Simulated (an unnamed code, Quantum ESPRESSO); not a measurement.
# honeycomb BP, 1 layer: response to a perpendicular field, part 2 of 6

How does honeycomb BP, 1 layer respond to a gate-like field without added charge?

Quantum ESPRESSO 7.5; plane-wave DFT, RPBE, GBRV ultrasoft pseudopotentials made under PBE; geometry and cross-check by the unnamed code with PAW datasets.

So far: Starting point; Relaxation with the unnamed code.

## Step 3: Ground state: no field

The zero-field run is the reference. tefield and dipfield are on already, so that all runs share k-points and boundary.

Level of this step: plane-wave DFT, RPBE, GBRV ultrasoft pseudopotentials made under PBE (Quantum ESPRESSO 7.5). input_dft overrides the functional of the files.

Contents of f0.in:

```
&control
  prefix = 'f0'
  outdir = './out'
  pseudo_dir = './pseudo'
  calculation = 'scf'
  tprnfor = .true.
  tefield = .true.
  dipfield = .true.
/
&system
  ibrav = 0
  nat = 2
  ntyp = 2
  ecutwfc = 40
  ecutrho = 200
  input_dft = 'rpbe'
  occupations = 'smearing'
  smearing = 'fd'
  degauss = 0.004
  edir = 3
  emaxpos = 0.97
  eopreg = 0.04
  eamp = 0.0
/
&electrons
  conv_thr = 1e-09
  mixing_beta = 0.4
  electron_maxstep = 120
  mixing_mode = 'plain'
/
ATOMIC_SPECIES
  P   30.9738  p_pbe_v1.5.uspp.F.UPF
  B   10.8100  b_pbe_v1.4.uspp.F.UPF
CELL_PARAMETERS angstrom
  3.21398541805985 0.00000000000000 0.00000000000000
  -1.60699270902992 2.78339301943258 0.00000000000000
  0.00000000000000 0.00000000000000 17.00000000000000
ATOMIC_POSITIONS crystal
  P   0.666666666667 0.333333333333 0.500000006271
  B   0.333333333333 0.666666666667 0.499999993729
K_POINTS automatic
  12 12 1 0 0 0
```

The run is started by

```bash
OMP_NUM_THREADS=1 mpirun -n 2 pw.x -nk 2 -in f0.in > f0.out
```

What it wrote:

```text
Program PWSCF v.7.5 starts
[citation notice left out]

     Parallel version (MPI & OpenMP), running on       2 processor cores
     Number of MPI processes:                 2
     Threads/MPI process:                     1

     MPI processes distributed on     1 nodes
[...]
Current dimensions of program PWSCF are:
     Max number of different atomic species (ntypx) = 10
     Max number of k-points (npk) =  40000
     Max angular momentum in pseudopotentials (lmaxx) =  4
     Presently no symmetry can be used with electric field

     IMPORTANT: XC functional enforced from input :
     Exchange-correlation= RPBE
                           (   1   4  44   4   0   0   0)
     Any further DFT definition will be discarded
     Please, verify this is what you really want

     K-points division:     npool     =       2
     Subspace diagonalization in iterative solution of the eigenvalue problem:
     a serial algorithm will be used

     G-vector sticks info
     --------------------
     sticks:   dense  smooth     PW     G-vecs:    dense   smooth      PW
     Sum         511     421    139                49123    35133    6885

     Using Slab Decomposition

     bravais-lattice index     =            0
     lattice parameter (alat)  =       6.0736  a.u.
     unit-cell volume          =    1026.2755 (a.u.)^3
     number of atoms/cell      =            2
     number of atomic types    =            2
     number of electrons       =         8.00
     number of Kohn-Sham states=            8
     kinetic-energy cutoff     =      40.0000  Ry
     charge density cutoff     =     200.0000  Ry
     scf convergence threshold =      1.0E-09
     mixing beta               =       0.4000
     number of iterations used =            8  plain     mixing
     Exchange-correlation= RPBE
                           (   1   4  44   4   0   0   0)

     celldm(1)=   6.073552  celldm(2)=   0.000000  celldm(3)=   0.000000
     celldm(4)=   0.000000  celldm(5)=   0.000000  celldm(6)=   0.000000

     crystal axes: (cart. coord. in units of alat)
               a(1) = (   1.000000   0.000000   0.000000 )
               a(2) = (  -0.500000   0.866025   0.000000 )
               a(3) = (   0.000000   0.000000   5.289383 )

     reciprocal axes: (cart. coord. in units 2 pi/alat)
               b(1) = (  1.000000  0.577350 -0.000000 )
               b(2) = (  0.000000  1.154701  0.000000 )
               b(3) = (  0.000000 -0.000000  0.189058 )

     PseudoPot. # 1 for P  read from file:
     ./pseudo/p_pbe_v1.5.uspp.F.UPF
     Pseudo is Ultrasoft + core correction, Zval =  5.0
     Generated by new atomic code, or converted to UPF format
     Using radial grid of  903 points,  6 beta functions with:
                l(1) =   0
                l(2) =   0
                l(3) =   1
                l(4) =   1
                l(5) =   2
                l(6) =   2
     Q(r) pseudized with  8 coefficients,  rinner =    1.300   1.300   1.300
                                                       1.300   1.300

     PseudoPot. # 2 for B  read from file:
     ./pseudo/b_pbe_v1.4.uspp.F.UPF
     Pseudo is Ultrasoft + core correction, Zval =  3.0
     Generated by new atomic code, or converted to UPF format
     Using radial grid of  781 points,  4 beta functions with:
                l(1) =   0
                l(2) =   0
                l(3) =   1
                l(4) =   1
     Q(r) pseudized with  8 coefficients,  rinner =    1.100   1.100   1.100

     atomic species   valence    mass     pseudopotential
     P                 5.00    30.97380     P ( 1.00)
     B                 3.00    10.81000     B ( 1.00)

     No symmetry found

   Cartesian axes

     site n.     atom                  positions (alat units)
         1        P      tau(   1) = (   0.5000000   0.2886751   2.6446916  )
         2        B      tau(   2) = (  -0.0000000   0.5773503   2.6446915  )

     number of k points=    74  Fermi-Dirac smearing, width (Ry)=  0.0040
                       cart. coord. in units 2pi/alat
        k(    1) = (   0.0000000   0.0000000   0.0000000), wk =   0.0138889
        k(    2) = (   0.0000000   0.0962250   0.0000000), wk =   0.0277778
        k(    3) = (   0.0000000   0.1924501   0.0000000), wk =   0.0277778
        k(    4) = (   0.0000000   0.2886751   0.0000000), wk =   0.0277778
        k(    5) = (   0.0000000   0.3849002   0.0000000), wk =   0.0277778
        k(    6) = (   0.0000000   0.4811252   0.0000000), wk =   0.0277778
        k(    7) = (   0.0000000  -0.5773503   0.0000000), wk =   0.0138889
        k(    8) = (   0.0833333   0.0481125   0.0000000), wk =   0.0277778
        k(    9) = (   0.0833333   0.1443376   0.0000000), wk =   0.0277778
        k(   10) = (   0.0833333   0.2405626   0.0000000), wk =   0.0277778
[...]
k(   74) = (  -0.5000000  -0.8660254   0.0000000), wk =   0.0138889

     Dense  grid:    49123 G-vectors     FFT dimensions: (  27,  27, 150)

     Smooth grid:    35133 G-vectors     FFT dimensions: (  25,  25, 135)

     Initial potential from superposition of free atoms

     starting charge       7.9996, renormalised to       8.0000

     negative rho (up, down):  5.349E-05 0.000E+00

     Adding external electric field

     Computed dipole along edir(3) :
        Dipole               -0.0000 Ry au,         -0.0000 Debye
        Dipole field         -0.0000 Ry au,

        Potential amp.        0.0000 Ry
        Total length         30.8403 bohr

     Starting wfcs are    8 randomized atomic wfcs

     Self-consistent Calculation

     iteration #  1     ecut=    40.00 Ry     beta= 0.40
     Davidson diagonalization with overlap
     ethr =  1.00E-02,  avg # of iterations =  5.2

     negative rho (up, down):  7.322E-05 0.000E+00

     Adding external electric field

     Computed dipole along edir(3) :
        Dipole               -0.0000 Ry au,         -0.0000 Debye
        Dipole field         -0.0000 Ry au,

        Potential amp.        0.0000 Ry
        Total length         30.8403 bohr

     total energy              =     -21.93222022 Ry
     estimated scf accuracy    <       0.17839040 Ry

     iteration #  2     ecut=    40.00 Ry     beta= 0.40
[...]
negative rho (up, down):  9.556E-05 0.000E+00

[...]
Dipole               -0.0000 Ry au,         -0.0000 Debye
[...]
total energy              =     -21.94904967 Ry
     estimated scf accuracy    <       0.02198774 Ry

     iteration #  3     ecut=    40.00 Ry     beta= 0.40
[...]
negative rho (up, down):  1.186E-04 0.000E+00

[...]
Dipole               -0.0000 Ry au,         -0.0000 Debye
[...]
total energy              =     -21.94931023 Ry
     estimated scf accuracy    <       0.00443065 Ry

     iteration #  4     ecut=    40.00 Ry     beta= 0.40
[...]
c_bands:  2 eigenvalues not converged
[...]
negative rho (up, down):  1.270E-04 0.000E+00

[...]
Dipole                0.0000 Ry au,          0.0001 Debye
[...]
total energy              =     -21.94983341 Ry
     estimated scf accuracy    <       0.00022170 Ry

     iteration #  5     ecut=    40.00 Ry     beta= 0.40
[...]
c_bands:  1 eigenvalues not converged
     c_bands:  2 eigenvalues not converged
     c_bands:  1 eigenvalues not converged
     c_bands:  1 eigenvalues not converged
     c_bands:  1 eigenvalues not converged
     c_bands:  2 eigenvalues not converged
     c_bands:  1 eigenvalues not converged
[...]
negative rho (up, down):  1.313E-04 0.000E+00

[...]
Dipole               -0.0000 Ry au,         -0.0000 Debye
[...]
total energy              =     -21.94991394 Ry
     estimated scf accuracy    <       0.00005177 Ry

     iteration #  6     ecut=    40.00 Ry     beta= 0.40
[...]
negative rho (up, down):  1.336E-04 0.000E+00

[...]
Dipole                0.0000 Ry au,          0.0001 Debye
[...]
total energy              =     -21.94992477 Ry
     estimated scf accuracy    <       0.00000033 Ry

     iteration #  7     ecut=    40.00 Ry     beta= 0.40
[...]
negative rho (up, down):  1.347E-04 0.000E+00

[...]
Dipole               -0.0000 Ry au,         -0.0001 Debye
[...]
total energy              =     -21.94992671 Ry
     estimated scf accuracy    <       0.00000042 Ry

     iteration #  8     ecut=    40.00 Ry     beta= 0.40
[...]
negative rho (up, down):  1.355E-04 0.000E+00

[...]
Dipole                0.0000 Ry au,          0.0000 Debye
[...]
total energy              =     -21.94992680 Ry
     estimated scf accuracy    <          7.1E-09 Ry

     iteration #  9     ecut=    40.00 Ry     beta= 0.40
[...]
negative rho (up, down):  1.359E-04 0.000E+00

[...]
Dipole                0.0000 Ry au,          0.0000 Debye
[...]
total energy              =     -21.94992681 Ry
     estimated scf accuracy    <          6.9E-09 Ry

     iteration # 10     ecut=    40.00 Ry     beta= 0.40
[...]
negative rho (up, down):  1.366E-04 0.000E+00

[...]
Dipole               -0.0000 Ry au,         -0.0000 Debye
[...]
End of self-consistent calculation

          k = 0.0000 0.0000 0.0000 (  4361 PWs)   bands (ev):

   -16.5668  -7.0034  -4.5736  -4.5736   0.8087   1.7594   1.7594   1.8694

          k = 0.0000 0.0962 0.0000 (  4359 PWs)   bands (ev):

   -16.4617  -6.8893  -5.1074  -4.7766   0.9281   1.5758   2.0009   2.1868

          k = 0.0000 0.1925 0.0000 (  4353 PWs)   bands (ev):

   -16.1491  -6.5501  -6.3641  -5.2461   1.0616   1.4248   2.3940   2.7277

          k = 0.0000 0.2887 0.0000 (  4383 PWs)   bands (ev):

   -15.6400  -7.8674  -5.9962  -5.7607   0.6723   2.0131   2.2339   3.0691

          k = 0.0000 0.3849 0.0000 (  4390 PWs)   bands (ev):

   -14.9638  -9.3493  -6.1859  -5.2562   0.3078   0.6565   2.8961   3.9770

          k = 0.0000 0.4811 0.0000 (  4392 PWs)   bands (ev):

   -14.2179 -10.6079  -6.4586  -4.4271  -0.7113   0.0701   3.9970   5.1351

[...]
the Fermi energy is    -2.4360 ev

!    total energy              =     -21.94992682 Ry
     estimated scf accuracy    <          6.6E-11 Ry
     smearing contrib. (-TS)   =      -0.00000040 Ry
     internal energy E=F+TS    =     -21.94992641 Ry

     The total energy is F=E-TS. E is the sum of the following terms:
     one-electron contribution =    -100.72983046 Ry
     hartree contribution      =      51.48218839 Ry
     xc contribution           =      -8.89459728 Ry
     ewald contribution        =      36.19231294 Ry
     electric field correction =       0.00000000 Ry

     convergence has been achieved in  10 iterations

     negative rho (up, down):  1.366E-04 0.000E+00

     Forces acting on atoms (cartesian axes, Ry/au):

     atom    1 type  1   force =     0.00000002   -0.00000002   -0.00000009
     atom    2 type  2   force =    -0.00000002    0.00000002    0.00000009

     Total force =     0.000000     Total SCF correction =     0.000005
     SCF correction compared to forces is large: reduce conv_thr to get better values

[...]
=------------------------------------------------------------------------------=
   JOB DONE.
=------------------------------------------------------------------------------=
[...]
```

Read from the output:

- free energy: -298.6440 eV
- Fermi energy: -2.436 eV
- dipole along the normal: 0 e·Å
- valence top, on the run's zero: -2.903 eV
- conduction bottom, on the run's zero: -1.969 eV
- gap by band count: 0.9337 eV

The run needed 10 iterations to bring the estimated error under 1e-09 Ry.

## Step 4: Electrostatic potential

The vacuum level is read from the electrostatic potential (plot_num = 11), averaged over planes.

Contents of f0.pot.in:

```
&inputpp
  prefix = 'f0'
  outdir = './out'
  filplot = 'f0.pot.dat'
  plot_num = 11
/
```

The run is started by

```bash
OMP_NUM_THREADS=1 mpirun -n 2 pp.x -in f0.pot.in > f0.pot.out
```

This step gave:

```
slope of the potential above                                          : 1.89e-5 eV/Å
upper vacuum line continued to the top atoms, over the valence top    : 5.060 eV
slope of the potential below                                          : -1.44e-5 eV/Å
lower vacuum line continued to the bottom atoms, over the valence top : 5.060 eV
vacuum level at the upper face over the valence top of the mesh       : 5.060 eV
vacuum level at the lower face over the valence top of the mesh       : 5.060 eV
```

The vacuum is flat to 0.1 meV/Å, so its level is well defined. Inside the slab the curve depends on the local part of the pseudopotentials; only the vacuum level has a meaning of its own.

[end of part 2 of 6]

[Logs are printed without paths, hosts, clocks, repeated set-up lines and the standing remarks that a program may print on its own settings, such as how far it seeks lower states.]

[Hosts, paths, dates, database ids (printed as entryN), source tags and the programs' standing remarks are cut or masked in the printed files.]

[Maps of the electrostatic potential energy from the unnamed code leave out the sawtooth potential of an applied field or a dipole correction, so their vacuum need not be flat; planar profiles and work functions include it.]
